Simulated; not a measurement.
# The 2H-WTe2 bilayer (2H stacking) between two gates

How do the bands of the 2H-WTe2 bilayer (2H stacking) follow a displacement field between two gates?

Program: an electronic-structure code. Level of theory: plane-wave DFT, PBE-D3(BJ), built-in PAW. Results are calculated unless marked as measured.

## (1) Starting point

The cell holds 6 atoms: 4 Te and 2 W. Its edges and angles: a = 3.550 Å, b = 3.550 Å, c = 53.567 Å, α = 90.0°, β = 90.0°, γ = 120.0°. Regions: layer 1: 2H-WTe2, 3 atoms (2 Te and 1 W); layer 2: 2H-WTe2, 3 atoms (2 Te and 1 W). Vacuum lies along c.

## (2) Relaxation

The starting cell is a guess, so the in-plane lattice and the atoms are relaxed first, with the slab cut off from its images along the normal.

Contents of input.yaml:

```yaml
crystal:
  lattice:
    - [3.55, 0.0, 0.0]
    - [-1.775, 3.0743901834, 0.0]
    - [0.0, 0.0, 53.5672636854]
  atoms:
    - { symbol: Te, position: [0.3333333333, 0.6666666667, 0.3948306959] }
    - { symbol: W, position: [0.0, 0.0, 0.4320141506] }
    - { symbol: Te, position: [0.3333333333, 0.6666666667, 0.4691976053] }
    - { symbol: Te, position: [0.0, 0.0, 0.5308023947] }
    - { symbol: W, position: [0.3333333333, 0.6666666667, 0.5679858494] }
    - { symbol: Te, position: [0.0, 0.0, 0.6051693041] }
  periodic: [true, true, false]
kpoints:
  mp_grid: { grid: [12, 12, 1] }
hamiltonian:
  xc: pbe
  dispersion: d3bj
scf:
  occupations: { method: fermi_dirac, width: 0.05 }
  convergence: { dr2_threshold: 1.0e-09 }
relax:
  f_tol: 0.004
  max_steps: 90
  cell: {}
output:
  write_potential: true
  write_density: true
  volumetric_format: npy
```

Started as:

```sh
$ dft run input.yaml --threads 4 --pin off --max-ram 8192MiB --backend cpu --events-out ev --progress --plain --runs-dir out
```

Numbers of over 12 decimals in the logs are rounded to 6 here.

What it wrote:

```text
Warning: relax.cell: scf.convergence.dr2_threshold = 1e-9 eV is looser than the 1.32656342382e-10 eV advised for a relaxation that steers and ends on the stress (1e-10 eV for each atom of the cell: 6, times the square of relax.cell.stress_2d_tol = 0.05 N/m over 21.3 Å (the atoms' height at the walk's start and 5 Å past either face), 2.351e-2 GPa, over a crystal's default 0.05). What an SCF threshold leaves in a stress goes as its square root, and in the free energy as the threshold itself, and one threshold admits the most on a small cell: [figures from the program's tests cut] Set scf.convergence.dr2_threshold to 1.32656342382e-10 eV or tighter. [rest of the remark cut]
Engine: dft, aarch64-unknown-linux-gnu
Pseudopotentials: kind: paw
Pseudopotential: Te, paw, valence charge 16, recommended cutoff 420 eV (normal), Te.paw
Pseudopotential: W, paw, valence charge 14, recommended cutoff 420 eV (normal), W.paw
Functional definition: PBE
  parameter kappa = 0.804
  parameter beta = 0.066725
  exchange = pbe_x(kappa = kappa, mu = beta*pi^2/3)
  correlation = pbe_c(beta = beta)
Crystal: 6 atoms, lattice volume = 584.638 Å³
Basis set: ecut = 420 eV, 11297 PW (Γ), exchange–correlation on 48×48×720 points (8 copies of the dense FFT grid, shifted against one another)
Bands: 56, of which v1, the nominal top of the filled ones, is band 46 counted from 1 (45 counted from 0)
Symmetry: 12 space group operations
Space group: P-3m1 (ITA 164), of the structure as read, at distance tolerance 8.4e-5 Å
k-points: 19 of 144
Non-local potential: Te, projectors of the file, l = 0: 2, l = 1: 2, l = 2: 2, l = 3: 2
Non-local potential: W, projectors of the file, l = 0: 3, l = 1: 2, l = 2: 2, l = 3: 1
PAW form: soft (Blöchl's): semilocal exchange-correlation on the pseudo side does not see the compensation charge
PAW one-centre angular grid: Te, 590 points (default); XC on 64 Gauss nodes
PAW one-centre angular grid: W, 590 points (default); XC on 64 Gauss nodes
Initial density: superposition of atomic densities (neutral atoms: chi_scale 0, normalization atom), corrected by the library's trained network
Initial wavefunctions: pseudopotential atomic-orbital guess
Functional: x = pbe(κ = 0.804, μ = 0.219515), c = pbe(β = 0.066725)
SCF iter   1: F=—  HF=-48691.701486 eV  |F-HF|=—  |Δ(HF+E_count)|=         —  Δρ=2.38e-3  dr2=1.07e-1  ethr=1.77e-3  ⟨swp⟩=16.7  Hψ=6704  notcnv=0
preconditioner: auto → Resta (q_TF=auto, 2.005 Å⁻¹)  ε∞=2.7  [insulator: Δε(μ)=0.716 eV  Ē_g=7.014 eV  σ=0.050 eV  W_gap=1.00  n_scr=34 (ndim 8)  ℏωp=9.2 eV  f_vac=0.715  D(μ)=0.00/eV (n_scr^D=0)  ε∞_Penn≈2.7  vacuum switching on, ρ_ref=3.6e-3 e/Å³]
SCF iter   2: F=—  HF=-48691.720755 eV  |F-HF|=—  |Δ(HF+E_count)|=   1.93e-2  Δρ=1.89e-3  dr2=3.16e-1  ethr=1.16e-4  ⟨swp⟩=4.1  Hψ=2139  notcnv=0  defer=36
SCF iter   3: F=—  HF=-48691.702271 eV  |F-HF|=—  |Δ(HF+E_count)|=   1.85e-2  Δρ=1.05e-3  dr2=1.60e-2  ethr=1.16e-4  ⟨swp⟩=3.7  Hψ=1690  notcnv=0  defer=36
SCF iter   4: F=—  HF=-48691.704182 eV  |F-HF|=—  |Δ(HF+E_count)|=   1.91e-3  Δρ=3.29e-4  dr2=1.82e-3  ethr=1.73e-5  ⟨swp⟩=2.7  Hψ=1409  notcnv=0  defer=36
SCF iter   5: F=—  HF=-48691.704307 eV  |F-HF|=—  |Δ(HF+E_count)|=   1.25e-4  Δρ=2.22e-4  dr2=1.30e-3  ethr=1.98e-6  ⟨swp⟩=3.0  Hψ=1591  notcnv=0  defer=36
SCF iter   6: F=—  HF=-48691.704225 eV  |F-HF|=—  |Δ(HF+E_count)|=   8.15e-5  Δρ=1.01e-4  dr2=2.51e-4  ethr=1.41e-6  ⟨swp⟩=2.1  Hψ=1242  notcnv=0  defer=36
SCF iter   7: F=—  HF=-48691.704216 eV  |F-HF|=—  |Δ(HF+E_count)|=   9.48e-6  Δρ=2.04e-5  dr2=7.91e-6  ethr=2.73e-7  ⟨swp⟩=2.7  Hψ=1504  notcnv=0  defer=36
SCF iter   8: F=—  HF=-48691.704260 eV  |F-HF|=—  |Δ(HF+E_count)|=   4.44e-5  Δρ=5.17e-6  dr2=6.50e-7  ethr=8.60e-9  ⟨swp⟩=3.2  Hψ=1759  notcnv=0  defer=36
SCF iter   9: F=—  HF=-48691.704260 eV  |F-HF|=—  |Δ(HF+E_count)|=   8.97e-8  Δρ=8.59e-7  dr2=1.19e-8  ethr=7.07e-10  ⟨swp⟩=3.1  Hψ=1652  notcnv=0  defer=36
SCF iter  10: F=-48691.704260 eV  HF=-48691.704260 eV  |F-HF|=2.20e-9  |Δ(HF+E_count)|=   7.80e-9  Δρ=2.33e-7  dr2=3.95e-10  ethr=1.09e-12  ⟨swp⟩=11.7  Hψ=9782  notcnv=0
SCF 1 converged in 10 iterations: F = -48691.704260 eV  dr2 = 3.95e-10
  greatest PAW one-centre occupation: 1.000 electrons in one spin orbital (limit 2), on the W atom at site 4 (counted from 0), in its partial waves of l = 0
relax step   1: F+E_penalty+E_count = -48691.70426043 eV  Δ(F+E_penalty+E_count) = +0.000e0 eV  max|allowed force component| = 2.106e0 eV/Å  Δτ_max = 0.0000 Å  P = -11.119 N/m  Ω = 584.638 Å³  fix = [c, alpha, beta]  reactions: c -0.000 N/m  (10 SCF iters, accepted)
Crystal: 6 atoms, lattice volume = 574.429 Å³
Basis set: ecut = 420 eV, 11177 PW (Γ), exchange–correlation on 48×48×720 points (8 copies of the dense FFT grid, shifted against one another)
Initial density: handed on by an earlier stage of this run
Initial wavefunctions: those handed on with the density
iter 1 solved again at ethr=7.69e-4 eV; its pass at ethr=3.10e-3 eV (dr2=7.08e-1 eV) is discarded
SCF iter   1: F=—  HF=-48692.626683 eV  |F-HF|=—  |Δ(HF+E_count)|=         —  Δρ=7.67e-3  dr2=7.17e-1  ethr=7.69e-4  ⟨swp⟩=2.1  Hψ=7270  notcnv=0
preconditioner: auto → Resta (q_TF=auto, 2.011 Å⁻¹)  ε∞=2.5  [insulator: Δε(μ)=0.999 eV  Ē_g=7.580 eV  σ=0.050 eV  W_gap=1.00  n_scr=34 (ndim 8)  ℏωp=9.3 eV  f_vac=0.722  D(μ)=0.00/eV (n_scr^D=0)  ε∞_Penn≈2.5  vacuum switching on, ρ_ref=4.2e-3 e/Å³]
SCF iter   2: F=—  HF=-48692.612917 eV  |F-HF|=—  |Δ(HF+E_count)|=   1.38e-2  Δρ=5.69e-3  dr2=7.08e-1  ethr=7.69e-4  ⟨swp⟩=4.3  Hψ=1972  notcnv=0
SCF iter   3: F=—  HF=-48692.525089 eV  |F-HF|=—  |Δ(HF+E_count)|=   8.78e-2  Δρ=2.36e-3  dr2=2.59e-2  ethr=7.69e-4  ⟨swp⟩=3.8  Hψ=1859  notcnv=0  defer=43
SCF iter   4: F=—  HF=-48692.518978 eV  |F-HF|=—  |Δ(HF+E_count)|=   6.11e-3  Δρ=4.04e-4  dr2=7.83e-4  ethr=2.82e-5  ⟨swp⟩=3.4  Hψ=1771  notcnv=0  defer=46
SCF iter   5: F=—  HF=-48692.519051 eV  |F-HF|=—  |Δ(HF+E_count)|=   7.34e-5  Δρ=1.36e-4  dr2=1.54e-3  ethr=8.51e-7  ⟨swp⟩=3.7  Hψ=2308  notcnv=0  defer=46
SCF iter   6: F=—  HF=-48692.518939 eV  |F-HF|=—  |Δ(HF+E_count)|=   1.12e-4  Δρ=6.04e-5  dr2=6.53e-5  ethr=8.51e-7  ⟨swp⟩=2.9  Hψ=1361  notcnv=0  defer=46
SCF iter   7: F=—  HF=-48692.519005 eV  |F-HF|=—  |Δ(HF+E_count)|=   6.61e-5  Δρ=1.76e-5  dr2=3.24e-6  ethr=7.10e-8  ⟨swp⟩=3.0  Hψ=1523  notcnv=0  defer=46
SCF iter   8: F=—  HF=-48692.519063 eV  |F-HF|=—  |Δ(HF+E_count)|=   5.79e-5  Δρ=3.22e-6  dr2=1.34e-7  ethr=3.52e-9  ⟨swp⟩=3.3  Hψ=2035  notcnv=0  defer=46
[...]
SCF iter   7: F=—  HF=-48692.572441 eV  |F-HF|=—  |Δ(HF+E_count)|=   2.07e-5  Δρ=3.01e-5  dr2=2.82e-5  ethr=1.20e-7  ⟨swp⟩=3.4  Hψ=1759  notcnv=0  defer=13
SCF iter   8: F=—  HF=-48692.572439 eV  |F-HF|=—  |Δ(HF+E_count)|=   1.80e-6  Δρ=8.22e-6  dr2=8.11e-7  ethr=3.06e-8  ⟨swp⟩=2.6  Hψ=1313  notcnv=0  defer=13
SCF iter   9: F=—  HF=-48692.572497 eV  |F-HF|=—  |Δ(HF+E_count)|=   5.78e-5  Δρ=2.11e-6  dr2=4.41e-8  ethr=8.82e-10  ⟨swp⟩=3.1  Hψ=2174  notcnv=0  defer=13
SCF iter  10: F=—  HF=-48692.572497 eV  |F-HF|=—  |Δ(HF+E_count)|=   2.36e-8  Δρ=4.81e-7  dr2=2.33e-9  ethr=4.80e-11  ⟨swp⟩=3.8  Hψ=2105  notcnv=0  defer=13
SCF iter  11: F=-48692.572497 eV  HF=-48692.572497 eV  |F-HF|=3.49e-10  |Δ(HF+E_count)|=   2.15e-9  Δρ=1.39e-7  dr2=1.75e-10  ethr=1.09e-12  ⟨swp⟩=12.9  Hψ=8222  notcnv=0
SCF 3 converged in 11 iterations: F = -48692.572497 eV  dr2 = 1.75e-10
relax step   3: F+E_penalty+E_count = -48692.57249675 eV  Δ(F+E_penalty+E_count) = -5.343e-2 eV  max|allowed force component| = 9.453e-2 eV/Å  Δτ_max = 0.1935 Å  P = +0.131 N/m  Ω = 566.796 Å³  energy of the carried Pulay correction = +9.386e-4 eV  fix = [c, alpha, beta]  reactions: c +0.000 N/m  (11 SCF iters, accepted)
[...]
relax step   4: F+E_penalty+E_count = -48692.57635775 eV  Δ(F+E_penalty+E_count) = -3.861e-3 eV  max|allowed force component| = 5.948e-3 eV/Å  Δτ_max = 0.0484 Å  P = +0.028 N/m  Ω = 569.640 Å³  energy of the carried Pulay correction = +7.870e-4 eV  fix = [c, alpha, beta]  reactions: c +0.000 N/m  (10 SCF iters, accepted)
[...]
relax step   5: F+E_penalty+E_count = -48692.57638458 eV  Δ(F+E_penalty+E_count) = -2.683e-5 eV  max|allowed force component| = 7.172e-3 eV/Å  Δτ_max = 0.0087 Å  P = +0.018 N/m  Ω = 569.702 Å³  energy of the carried Pulay correction = +7.837e-4 eV  fix = [c, alpha, beta]  reactions: c +0.000 N/m  (8 SCF iters, accepted)
[...]
relax step   6: F+E_penalty+E_count = -48692.57639498 eV  Δ(F+E_penalty+E_count) = -1.040e-5 eV  max|allowed force component| = 6.457e-4 eV/Å  Δτ_max = 0.0027 Å  P = +0.006 N/m  Ω = 569.830 Å³  energy of the carried Pulay correction = +7.769e-4 eV  fix = [c, alpha, beta]  reactions: c +0.000 N/m  (8 SCF iters, accepted)
Initial wavefunctions: pseudopotential atomic-orbital guess (no wavefunctions were taken with the density)
iter 1 solved again at ethr=3.63e-7 eV; its pass at ethr=3.10e-3 eV (dr2=3.34e-4 eV) is discarded
SCF iter   1: F=—  HF=-48692.575498 eV  |F-HF|=—  |Δ(HF+E_count)|=         —  Δρ=1.98e-5  dr2=3.12e-7  ethr=3.63e-7  ⟨swp⟩=6.1  Hψ=11654  notcnv=0
eigensolver tolerance schedule: the retry pair's looser diagonalisation over-reported the residual by 1069.39 of it (diagonalisation noise at 0.14 of the residual, at the tolerance the schedule requests for it); recorded, not acted on — ethr = c·dr2/N_el stays at c = 1.0e-1
SCF iter   2: F=—  HF=-48692.575554 eV  |F-HF|=—  |Δ(HF+E_count)|=   5.59e-5  Δρ=1.01e-5  dr2=8.51e-8  ethr=3.39e-10  ⟨swp⟩=5.0  Hψ=3351  notcnv=0
SCF iter   3: F=—  HF=-48692.575554 eV  |F-HF|=—  |Δ(HF+E_count)|=   1.02e-7  Δρ=2.33e-6  dr2=9.11e-8  ethr=9.25e-11  ⟨swp⟩=3.0  Hψ=2139  notcnv=0
SCF iter   4: F=—  HF=-48692.575554 eV  |F-HF|=—  |Δ(HF+E_count)|=   6.90e-9  Δρ=1.20e-6  dr2=1.25e-8  ethr=9.25e-11  ⟨swp⟩=2.9  Hψ=1662  notcnv=0
SCF iter   5: F=—  HF=-48692.575554 eV  |F-HF|=—  |Δ(HF+E_count)|=  5.46e-10  Δρ=4.04e-7  dr2=3.75e-9  ethr=1.36e-11  ⟨swp⟩=3.1  Hψ=1688  notcnv=0
SCF iter   6: F=-48692.575554 eV  HF=-48692.575554 eV  |F-HF|=9.90e-10  |Δ(HF+E_count)|=  5.02e-10  Δρ=1.68e-7  dr2=5.58e-11  ethr=1.09e-12  ⟨swp⟩=16.5  Hψ=9714  notcnv=0
SCF 7 converged in 6 iterations: F = -48692.575554 eV  dr2 = 5.58e-11
relax step   7: F+E_penalty+E_count = -48692.57555388 eV  Δ(F+E_penalty+E_count) = +8.411e-4 eV  max|allowed force component| = 7.173e-4 eV/Å  Δτ_max = 0.0000 Å  P = +0.009 N/m  Ω = 569.830 Å³  fix = [c, alpha, beta]  reactions: c +0.000 N/m  stress off target by 9.49e-3 N/m on what of the cell is left free  SCF on the basis re-selected at this cell (its energy is not comparable with the rows above)  (6 SCF iters)
basis re-selected at this cell: Δ(F+E_penalty+E_count) = +8.411e-4 eV, ΔP = +0.003 N/m vs the last step (what re-selecting the basis moved, of the pressure what is left beyond the Pulay correction that the steps carried, after the strain that the cell walked since its last selection, with what the two solves' SCF thresholds leave and, on support functions, any second-order correction that the steps lacked; it is no m [...]
WARN: The output density's exchange-correlation potential varies sharply where the density is thin. Do not read a vacuum level from v_tot or v_xc, or from such a field of the output density. On a cell that repeats whose density bears no net charge and no dipole along the vacuum's axis use v_es (v_loc + v_h of the components); under efield.dipole_correction with no amplitude use v_es + v_field, which holds any externa [...]
SCF converged after 6 iterations
Free energy (F): -48692.575554 eV
Harris-Foulkes:  -48692.575554 eV  (|F-HF|=9.90e-10)
Internal energy: -48692.575550 eV  (E = F + TS)
E sigma→0 (E₀):  -48692.575552 eV
Entropy (-TS):   -0.000004 eV (-0.001 meV/atom)
Fermi energy:    -4.089055 eV
--- Per-component energies (eV) ---
  E_band       = -2811.497546
  E_kinetic    = 1627.518012
  E_local      = -656318.250421  (includes V_loc(G=0)·N_el)
  E_nonlocal   = -1236.570081
  E_hartree    = 327892.842378
  E_xc         = -1032.305544
  E_vxc        = -896.102819  (∫ρ·V_xc dr)
  E_paw        = -35776.983209  (= ΣΔE_a)
  E_vpaw       = -1773.776746  (= ΣTr[D̂ρ^β])
  E_aug_tail   = -0.000819  (compensation charges beyond the density's cutoff)
  E_ewald      = 316153.967776
  E_disp       = -2.793642  (pairwise vdW)
  E_smearing   = -0.000004  (= −TS)
  E_closure    = 0.000000  (closes the sum)
  Σ components = -48692.575554   (vs F -48692.575554, Δ=0.00e0)
--- Forces (eV/Å), atoms counted from 1 ---
  atom   1  Te    -0.00000000     0.00000000    -0.00071735
  atom   2  W     -0.00000000     0.00000000     0.00021795
  atom   3  Te    -0.00000000    -0.00000000    -0.00014305
  atom   4  Te     0.00000000    -0.00000000     0.00014305
  atom   5  W      0.00000000     0.00000000    -0.00021795
  atom   6  Te     0.00000000     0.00000000     0.00071735
  max |Σ_I F_I| component: 6.94e-18 eV/Å
--- 2D stress c σ (N/m, compression-positive) ---
        0.009494      -0.000000      -0.000000
       -0.000000       0.009494       0.000000
       -0.000000       0.000000       0.000000
  P = ½ c Tr σ = 0.0095 N/m
--- Band table (eV; the first three rows and the last of 19) ---
  k-point 0: bands = [... 42 lower, -5.4670, -5.4670, -5.4350, -4.6008, -1.5439, -1.5439, -1.4357, -1.4357, ... 6 higher]
  k-point 1: bands = [... 42 lower, -5.5667, -5.4700, -5.3874, -4.6630, -1.8735, -1.8201, -1.7632, -1.7080, ... 6 higher]
  k-point 2: bands = [... 42 lower, -5.8503, -5.5850, -5.4298, -5.0196, -2.6593, -2.4833, -2.2555, -2.0931, ... 6 higher]
  k-point 18: bands = [... 42 lower, -6.6083, -6.6083, -4.7723, -4.5752, -3.4326, -3.4326, -3.0196, -2.3464, ... 6 higher]
  the weakly bound empty levels are not read free of the cell's end (no_gap_told)
--- Relaxed structure (6 steps of the walk, 6 accepted, 1 SCFs on fresh bases) ---
  F+E_penalty+E_count = -48692.57555388 eV   max|allowed force component| = 7.173e-4 eV/Å   (the final SCF, on the basis selected at the relaxed cell)
  cell:  # Å, volume = 569.8303 Å³
    - [3.504755, 0, 0]
    - [-1.752378, 3.035207, 0]
    - [0, 0, 53.5672636854]
  atoms:
    - { symbol: Te, position: [0.333333, 0.666667, 0.401842] }
    - { symbol: W, position: [1.050353138056263e-17, -4.8381876281178197e-17, 0.435896] }
    - { symbol: Te, position: [0.333333, 0.666667, 0.469979] }
    - { symbol: Te, position: [9.000025994051805e-18, -5.1388887054199836e-17, 0.530021] }
    - { symbol: W, position: [0.333333, 0.666667, 0.564104] }
    - { symbol: Te, position: [6.99147236777688e-18, -5.540599430674971e-17, 0.598158] }
```

It took 78 s on 4 threads of Arm Neoverse V1, shared host; peak memory 1.4 GiB.

Step by step:

```
step  energy less that of the first step (eV)  largest force component (eV/Å)  volume (Å³)
   1                                   0.0000                          2.1063       584.64
   2                                  -0.8148                          0.3454       574.43
   3                                  -0.8682                          0.0945       566.80
   4                                  -0.8721                          0.0059       569.64
   5                                  -0.8721                          0.0072       569.70
   6                                  -0.8721                          0.0006       569.83
  7*                                  -0.8713                          0.0007       569.83
```

Relaxation steps marked * repeat the geometry before them on a plane-wave basis chosen anew for their cell, so energy and pressure can jump there.

Forces are held to the 12 operations that the run works with; a distortion that breaks them can't arise in this run.

```
cell as run  before  after  change
      a (Å)   3.550  3.505  -1.3 %
      b (Å)   3.550  3.505  -1.3 %
```

The atoms that moved most (Å, along periodic axes as changes of fractional coordinates times the final cell, across vacuum about the mean position):

```csv
atom,dx,dy,dz,length
Te6,0.000,0.000,-0.376,0.376
Te1,0.000,0.000,0.376,0.376
W2,0.000,0.000,0.208,0.208
W5,0.000,0.000,-0.208,0.208
Te3,0.000,0.000,0.042,0.042
Te4,0.000,0.000,-0.042,0.042
```

The relaxed structure:

```xyz
6
Lattice="3.5048 0.0000 0.0000 -1.7524 3.0352 0.0000 0.0000 0.0000 53.5673" Properties=species:S:1:pos:R:3
Te    0.0000    2.0235   21.5256
W     0.0000    0.0000   23.3498
Te    0.0000    2.0235   25.1755
Te    0.0000    0.0000   28.3918
W     0.0000    2.0235   30.2175
Te    0.0000    0.0000   32.0417
```

The lattice constant a goes from 3.550 to 3.505 Å.

(Continued in part 2 of 3.)

[Logs are printed without paths, hosts, clocks, repeated set-up lines and the standing remarks that a program may print on its own settings, such as how far it seeks lower states.]

[Hosts, paths, dates, database ids (printed as entryN), source tags and the programs' standing remarks are cut or masked in the printed files.]

[Maps of the electrostatic potential energy from the program leave out the sawtooth potential of an applied field or a dipole correction, so their vacuum need not be flat; planar profiles and work functions include it.]
